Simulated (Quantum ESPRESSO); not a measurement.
# Band extrema and thermoelectric coefficients of KScS2 (invented, CuAu-ordered zincblende type), part 3 of 7

Aim: where do the bands of KScS2 (invented, CuAu-ordered zincblende type) have their extrema, how heavy are electrons and holes, and what Seebeck coefficient follows?

Quantum ESPRESSO 7.5; DFT PBE, scalar-relativistic, plane waves, GBRV ultrasoft pseudopotentials.

So far, gap on the ground-state mesh (eV): step 2 (a first look on a coarse mesh) 1.75; step 3 (relaxing the structure) 2.63. The relaxed cell has a = 4.134, c = 7.229 Å (conventional setting).

### Step 4. Ground state

The self-consistent density of the unstrained cell, on which its band runs build.

The input, scf.in:

```
 &control
    calculation='scf',
    prefix='x',
    outdir='./tmp',
    pseudo_dir='./pseudo',
    tprnfor=.true.,
    tstress=.true.,
 /
 &system
    ibrav=0,
    nat=4,
    ntyp=3,
    ecutwfc=40.0,
    ecutrho=240.0,
    occupations='fixed',
    nbnd=18,
 /
 &electrons
    conv_thr=1.0d-12,
    mixing_beta=0.7,
    electron_maxstep=100,
 /
ATOMIC_SPECIES
 K      39.0983  K.upf
 Sc     44.9559  Sc.upf
 S      32.0600  S.upf
CELL_PARAMETERS angstrom
     4.133675339    0.000000000    0.000000000
     0.000000000    4.133675339    0.000000000
     0.000000000    0.000000000    7.229080863
ATOMIC_POSITIONS crystal
 K      0.000000000   0.000000000   0.000000000
 Sc     0.500000000   0.500000000   0.500000000
 S      0.000000000   0.500000000   0.313991545
 S      0.500000000   0.000000000   0.686008455
K_POINTS automatic
 6 6 4 0 0 0
```

Run with:

```console
$ OMP_NUM_THREADS=1 mpirun -n 4 pw.x -nk 4 -in scf.in > scf.out
```

Log:

```text
[banner, memory and clock lines left out]
Program PWSCF v.7.5

     Message from routine setup:
     using ibrav=0 with symmetry is DISCOURAGED, use correct ibrav instead

     G-vector sticks info

     bravais-lattice index     =            0
     lattice parameter (alat)  =       7.8115  a.u.
     unit-cell volume          =     833.5898 (a.u.)^3
     number of atoms/cell      =            4
     number of atomic types    =            3
     number of electrons       =        32.00
     number of Kohn-Sham states=           18
     kinetic-energy cutoff     =      40.0000  Ry
     charge density cutoff     =     240.0000  Ry
     scf convergence threshold =      1.0E-12
     mixing beta               =       0.7000
     number of iterations used =            8  plain     mixing
     Exchange-correlation=  SLA  PW   PBX  PBC
                           (   1   4   3   4   0   0   0)

     celldm(1)=   7.811514  celldm(2)=   0.000000  celldm(3)=   0.000000
     celldm(4)=   0.000000  celldm(5)=   0.000000  celldm(6)=   0.000000

     crystal axes: (cart. coord. in units of alat)
               a(1) = (   1.000000   0.000000   0.000000 )
               a(2) = (   0.000000   1.000000   0.000000 )
               a(3) = (   0.000000   0.000000   1.748826 )

     reciprocal axes: (cart. coord. in units 2 pi/alat)
               b(1) = (  1.000000  0.000000  0.000000 )
               b(2) = (  0.000000  1.000000  0.000000 )
               b(3) = (  0.000000  0.000000  0.571812 )

     PseudoPot. # 1 for K  read from file:
     ./pseudo/K.upf
     Pseudo is Ultrasoft + core correction, Zval =  9.0
     Using radial grid of  841 points,  6 beta functions with:
                l(1) =   0
                l(2) =   0
                l(3) =   1
                l(4) =   1
                l(5) =   2
                l(6) =   2
     Q(r) pseudized with  6 coefficients,  rinner =    1.500   1.500   1.500
                                                       1.500   1.500

     PseudoPot. # 2 for Sc read from file:
     ./pseudo/Sc.upf
     Pseudo is Ultrasoft + core correction, Zval = 11.0
     Using radial grid of  849 points,  6 beta functions with:
                l(1) =   0
                l(2) =   0
                l(3) =   1
                l(4) =   1
                l(5) =   2
                l(6) =   2
     Q(r) pseudized with  6 coefficients,  rinner =    1.200   1.200   1.200
                                                       1.200   1.200

     PseudoPot. # 3 for S  read from file:
     ./pseudo/S.upf
     Pseudo is Ultrasoft + core correction, Zval =  6.0
     Using radial grid of  907 points,  6 beta functions with:
                l(1) =   0
                l(2) =   0
                l(3) =   1
                l(4) =   1
                l(5) =   2
                l(6) =   2
     Q(r) pseudized with  8 coefficients,  rinner =    1.300   1.300   1.300
                                                       1.300   1.300

     atomic species   valence    mass     pseudopotential
     K                 9.00    39.09830     K ( 1.00)
     Sc               11.00    44.95590     Sc( 1.00)
     S                 6.00    32.06000     S ( 1.00)

      8 Sym. Ops. (no inversion) found

   Cartesian axes

     site n.     atom                  positions (alat units)
         1        K      tau(   1) = (   0.0000000   0.0000000   0.0000000  )
         2        Sc     tau(   2) = (   0.5000000   0.5000000   0.8744132  )
         3        S      tau(   3) = (   0.0000000   0.5000000   0.5491167  )
         4        S      tau(   4) = (   0.5000000   0.0000000   1.1997097  )

     number of k points=    30
                       cart. coord. in units 2pi/alat
        k(    1) = (   0.0000000   0.0000000   0.0000000), wk =   0.0138889
        k(    2) = (   0.0000000   0.0000000   0.1429530), wk =   0.0277778
        k(    3) = (   0.0000000   0.0000000  -0.2859060), wk =   0.0138889
        k(    4) = (   0.0000000   0.1666667   0.0000000), wk =   0.0555556
        k(    5) = (   0.0000000   0.1666667   0.1429530), wk =   0.1111111
        k(    6) = (   0.0000000   0.1666667  -0.2859060), wk =   0.0555556
        k(    7) = (   0.0000000   0.3333333   0.0000000), wk =   0.0555556
        k(    8) = (   0.0000000   0.3333333   0.1429530), wk =   0.1111111
        k(    9) = (   0.0000000   0.3333333  -0.2859060), wk =   0.0555556
        k(   10) = (   0.0000000  -0.5000000   0.0000000), wk =   0.0277778
        k(   11) = (   0.0000000  -0.5000000   0.1429530), wk =   0.0555556
        k(   12) = (   0.0000000  -0.5000000  -0.2859060), wk =   0.0277778
        k(   13) = (   0.1666667   0.1666667   0.0000000), wk =   0.0555556
        k(   14) = (   0.1666667   0.1666667   0.1429530), wk =   0.1111111
        k(   15) = (   0.1666667   0.1666667  -0.2859060), wk =   0.0555556
        k(   16) = (   0.1666667   0.3333333   0.0000000), wk =   0.1111111
[...]
k(   23) = (   0.3333333   0.3333333   0.1429530), wk =   0.1111111
        k(   24) = (   0.3333333   0.3333333  -0.2859060), wk =   0.0555556
        k(   25) = (   0.3333333  -0.5000000   0.0000000), wk =   0.0555556
        k(   26) = (   0.3333333  -0.5000000   0.1429530), wk =   0.1111111
        k(   27) = (   0.3333333  -0.5000000  -0.2859060), wk =   0.0555556
        k(   28) = (  -0.5000000  -0.5000000   0.0000000), wk =   0.0138889
        k(   29) = (  -0.5000000  -0.5000000   0.1429530), wk =   0.0277778
        k(   30) = (  -0.5000000  -0.5000000  -0.2859060), wk =   0.0138889

     Dense  grid:    52347 G-vectors     FFT dimensions: (  40,  40,  72)

     Smooth grid:    28527 G-vectors     FFT dimensions: (  32,  32,  60)

     Check: negative core charge=   -0.000002

     Initial potential from superposition of free atoms

     starting charge      31.4941, renormalised to      32.0000
     Starting wfcs are   29 randomized atomic wfcs

     per-process dynamical memory:    47.4 Mb

     Self-consistent Calculation

     iteration #  1     ecut=    40.00 Ry     beta= 0.70
     Davidson diagonalization with overlap
     ethr =  1.00E-02,  avg # of iterations =  2.1

     total energy              =    -199.63521778 Ry
     estimated scf accuracy    <       0.59831699 Ry

     iteration #  2     ecut=    40.00 Ry     beta= 0.70
     Davidson diagonalization with overlap
     ethr =  1.87E-03,  avg # of iterations =  8.1

     total energy              =    -198.99690924 Ry
     estimated scf accuracy    <       4.96211795 Ry

     iteration #  3     ecut=    40.00 Ry     beta= 0.70
     Davidson diagonalization with overlap
[...]
total energy              =    -199.96595799 Ry
     estimated scf accuracy    <       0.00001195 Ry

     iteration # 12     ecut=    40.00 Ry     beta= 0.70
     Davidson diagonalization with overlap
     ethr =  3.73E-08,  avg # of iterations =  4.4

     total energy              =    -199.96595882 Ry
     estimated scf accuracy    <       0.00000265 Ry

     iteration # 13     ecut=    40.00 Ry     beta= 0.70
     Davidson diagonalization with overlap
     ethr =  8.28E-09,  avg # of iterations =  5.1

     total energy              =    -199.96596022 Ry
     estimated scf accuracy    <       0.00000064 Ry

     iteration # 14     ecut=    40.00 Ry     beta= 0.70
     Davidson diagonalization with overlap
     ethr =  2.01E-09,  avg # of iterations =  2.0

     total energy              =    -199.96596020 Ry
     estimated scf accuracy    <       0.00000022 Ry

     iteration # 15     ecut=    40.00 Ry     beta= 0.70
     Davidson diagonalization with overlap
     ethr =  6.92E-10,  avg # of iterations =  4.8

     total energy              =    -199.96596025 Ry
     estimated scf accuracy    <          3.8E-09 Ry

     iteration # 16     ecut=    40.00 Ry     beta= 0.70
     Davidson diagonalization with overlap
     ethr =  1.17E-11,  avg # of iterations = 10.5

     total energy              =    -199.96596027 Ry
     estimated scf accuracy    <          5.4E-10 Ry

     iteration # 17     ecut=    40.00 Ry     beta= 0.70
     Davidson diagonalization with overlap
     ethr =  1.68E-12,  avg # of iterations =  5.7

     total energy              =    -199.96596027 Ry
     estimated scf accuracy    <          1.9E-09 Ry

     iteration # 18     ecut=    40.00 Ry     beta= 0.70
     Davidson diagonalization with overlap
     ethr =  1.68E-12,  avg # of iterations =  5.7

     total energy              =    -199.96596027 Ry
     estimated scf accuracy    <          3.0E-12 Ry

     iteration # 19     ecut=    40.00 Ry     beta= 0.70
     Davidson diagonalization with overlap
     ethr =  1.00E-13,  avg # of iterations =  5.6

     End of self-consistent calculation

          k = 0.0000 0.0000 0.0000 (  3579 PWs)   bands (ev):

   -45.6232 -26.0678 -24.3217 -24.2069 -24.2069  -9.6379  -9.5695  -9.5695
    -7.9347  -7.3150   0.8916   1.5410   1.5410   1.6503   2.8471   2.8471
     6.0820   6.2364

          k = 0.0000 0.0000 0.1430 (  3532 PWs)   bands (ev):

   -45.6232 -26.0678 -24.3216 -24.2068 -24.2068  -9.6499  -9.5690  -9.5690
    -7.8502  -7.3899   0.9800   1.5133   1.5447   1.5447   2.8378   2.8378
     6.0022   6.3795

          k = 0.0000 0.0000-0.2859 (  3556 PWs)   bands (ev):

   -45.6232 -26.0678 -24.3216 -24.2068 -24.2068  -9.6628  -9.5691  -9.5691
    -7.7181  -7.5130   1.1808   1.2661   1.5484   1.5484   2.8285   2.8285
     5.9599   6.5151

          k = 0.0000 0.1667 0.0000 (  3544 PWs)   bands (ev):

   -45.6230 -26.0658 -24.3206 -24.2143 -24.2064  -9.6439  -9.5934  -9.5660
    -7.8546  -7.3202   1.0012   1.3463   1.5684   1.6945   2.5147   2.8239
     6.0410   6.2903

          k = 0.0000 0.1667 0.1430 (  3551 PWs)   bands (ev):

   -45.6230 -26.0658 -24.3206 -24.2144 -24.2064  -9.6507  -9.5957  -9.5663
    -7.7834  -7.3844   1.0554   1.3402   1.5709   1.5892   2.5520   2.8159
     6.0010   6.2941

          k = 0.0000 0.1667-0.2859 (  3550 PWs)   bands (ev):

   -45.6230 -26.0658 -24.3206 -24.2144 -24.2064  -9.6579  -9.5974  -9.5662
    -7.6730  -7.4881   1.1406   1.3169   1.4772   1.5734   2.5822   2.8079
     5.9729   6.2980

          k = 0.0000 0.3333 0.0000 (  3556 PWs)   bands (ev):

   -45.6224 -26.0618 -24.3183 -24.2296 -24.2057  -9.7176  -9.5765  -9.5603
    -7.6693  -7.3561   0.8685   1.3919   1.6114   1.6245   2.1546   2.7767
     5.9018   6.4643

          k = 0.0000 0.3333 0.1430 (  3562 PWs)   bands (ev):

   -45.6224 -26.0618 -24.3183 -24.2296 -24.2057  -9.7174  -9.5796  -9.5603
    -7.6321  -7.3911   0.8693   1.3650   1.5402   1.6245   2.2785   2.7708
     5.9146   6.4793

          k = 0.0000 0.3333-0.2859 (  3560 PWs)   bands (ev):

[...]
5.9257   6.4946

          k = 0.0000-0.5000 0.0000 (  3572 PWs)   bands (ev):

[...]
5.9657   6.6193

          k = 0.0000-0.5000 0.1430 (  3562 PWs)   bands (ev):

[...]
5.9851   6.6721

          k = 0.0000-0.5000-0.2859 (  3572 PWs)   bands (ev):

[...]
6.0044   6.6652

          k = 0.1667 0.1667 0.0000 (  3551 PWs)   bands (ev):

[...]
5.9794   6.3244

          k = 0.1667 0.1667 0.1430 (  3549 PWs)   bands (ev):

[...]
k = 0.1667 0.1667-0.2859 (  3562 PWs)   bands (ev):

[...]
k = 0.1667 0.3333 0.0000 (  3561 PWs)   bands (ev):

[...]
k = 0.1667 0.3333 0.1430 (  3557 PWs)   bands (ev):

[...]
k = 0.1667 0.3333-0.2859 (  3556 PWs)   bands (ev):

[...]
k = 0.1667-0.5000 0.0000 (  3564 PWs)   bands (ev):

[...]
k = 0.1667-0.5000 0.1430 (  3570 PWs)   bands (ev):

[...]
k = 0.1667-0.5000-0.2859 (  3576 PWs)   bands (ev):

[...]
k = 0.3333 0.3333 0.0000 (  3571 PWs)   bands (ev):

[...]
k = 0.3333 0.3333 0.1430 (  3565 PWs)   bands (ev):

[...]
5.6519   5.8603

          k = 0.3333 0.3333-0.2859 (  3570 PWs)   bands (ev):

[...]
5.6818   5.8445

          k = 0.3333-0.5000 0.0000 (  3578 PWs)   bands (ev):

[...]
5.6418   5.6740

          k = 0.3333-0.5000 0.1430 (  3572 PWs)   bands (ev):

[...]
5.6388   5.6864

          k = 0.3333-0.5000-0.2859 (  3556 PWs)   bands (ev):

   -45.6214 -26.0541 -24.3137 -24.2359 -24.2278  -9.7399  -9.6951  -9.5028
    -7.3840  -7.3570   0.7546   1.3144   1.4233   2.0062   2.1280   2.5028
     5.6363   5.6964

          k =-0.5000-0.5000 0.0000 (  3568 PWs)   bands (ev):

   -45.6211 -26.0521 -24.3125 -24.2354 -24.2354  -9.7345  -9.7345  -9.4873
    -7.3346  -7.3346   0.6347   1.0625   1.5074   2.1975   2.1975   2.6994
     5.4927   5.4927

          k =-0.5000-0.5000 0.1430 (  3556 PWs)   bands (ev):

   -45.6211 -26.0521 -24.3125 -24.2354 -24.2354  -9.7343  -9.7343  -9.4875
    -7.3349  -7.3349   0.6726   1.1426   1.4586   2.2027   2.2027   2.5530
     5.4866   5.4866

          k =-0.5000-0.5000-0.2859 (  3536 PWs)   bands (ev):

   -45.6211 -26.0521 -24.3125 -24.2354 -24.2354  -9.7341  -9.7341  -9.4872
    -7.3353  -7.3353   0.7157   1.2394   1.4046   2.2080   2.2080   2.3936
     5.4805   5.4805

     highest occupied, lowest unoccupied level (ev):     2.8471    5.4805

!    total energy              =    -199.96596027 Ry
     estimated scf accuracy    <          3.7E-13 Ry

     The total energy is the sum of the following terms:
     one-electron contribution =     -99.46829926 Ry
     hartree contribution      =      56.62459024 Ry
     xc contribution           =     -39.38817507 Ry
     ewald contribution        =    -117.73407619 Ry

     convergence has been achieved in  19 iterations

     Forces acting on atoms (cartesian axes, Ry/au):

     atom    1 type  1   force =     0.00000000    0.00000000    0.00000000
     atom    2 type  2   force =     0.00000000    0.00000000    0.00000000
     atom    3 type  3   force =     0.00000000    0.00000000   -0.00003016
     atom    4 type  3   force =     0.00000000    0.00000000    0.00003016

     Total force =     0.000043     Total SCF correction =     0.000001

     Computing stress (Cartesian axis) and pressure

          total   stress  (Ry/bohr**3)                   (kbar)     P=       -1.28
  -0.00001808   0.00000000   0.00000000           -2.66        0.00        0.00
   0.00000000  -0.00001808   0.00000000            0.00       -2.66        0.00
   0.00000000   0.00000000   0.00001015            0.00        0.00        1.49

     XML data file, charge density, pseudopotentials, collected wavefunctions
```

It took 22 s on 4 MPI ranks of Arm Neoverse V2, shared host; peak memory 0.12 GiB.

At this level the gap is 2.63 eV on the k-mesh of the self-consistent run, which can miss the band edges.

(Continued in part 4 of 7.)

[Launcher and loader lines and one remark on files are left out of these logs.]

[Logs are printed without paths, hosts, clocks, repeated set-up lines and the standing remarks that a program may print on its own settings, such as how far it seeks lower states.]

[Hosts, paths, dates, database ids (printed as entryN), source tags and the programs' standing remarks are cut or masked in the printed files.]
